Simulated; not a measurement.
In doubt: masses and optical values from hybrid runs of this build are listed as unsure, which bears on the screening that GW takes from such a start.

Rows from a G0W0 calculation on ZrS2 (1T monolayer) (G0W0 on HSE06, plane waves, PAW; 6×6×1 mesh, 397 empty bands, screening to 66 eV), in eV. Spin-orbit coupling is left out.

```tsv
row	Σx	Σc	Vxc	Z
A	-9.71	-3.67	-14.01	0.77
B	-18.38	2.03	-16.17	0.76
C	-10.08	-4.33	-15.08	0.77
D	-18.29	1.64	-16.51	0.77
E	-17.79	2.15	-15.44	0.75
F	-10.92	-5.30	-16.87	0.74
```

Question: Which rows are filled states and which are empty ones, and how can one tell?

Filled: B, D and E. Empty: A, C and F. The sign of Σc tells: for a filled state bare exchange, which holds its interaction with itself, lies below Vxc (Σx − Vxc is -1.8 eV or lower here) and screening gives part back as a positive Σc. For an empty state Σx lies above Vxc (+4.3 eV or more) and the Coulomb hole leaves Σc negative.

Run time: 62 s on 1 × NVIDIA H100 80GB HBM3 (shared by up to 6 runs) with 3 threads of AMD EPYC 7R13 (Zen 3), shared host (G0W0, HSE06, ZrS2, 3 atoms, k-mesh 6×6×1, cutoff 420 eV, 397 empty bands, screening cutoff 66 eV, contour deformation).

[Paths, hosts, dates, memory and timing lines, banners, echoed tables and standing remarks are left out of the program output.]

[Logs are printed without paths, hosts, clocks, repeated set-up lines and the standing remarks that a program may print on its own settings, such as how far it seeks lower states.]

[Runs of the session that timed out or met a known fault of the program may be left out.]

[Cells called generated may have been cut or substituted from an entry of the Crystallography Open Database or the Materials Project.]

[Hosts, paths, dates, database ids (printed as entryN), source tags and the programs' standing remarks are cut or masked in the printed files.]
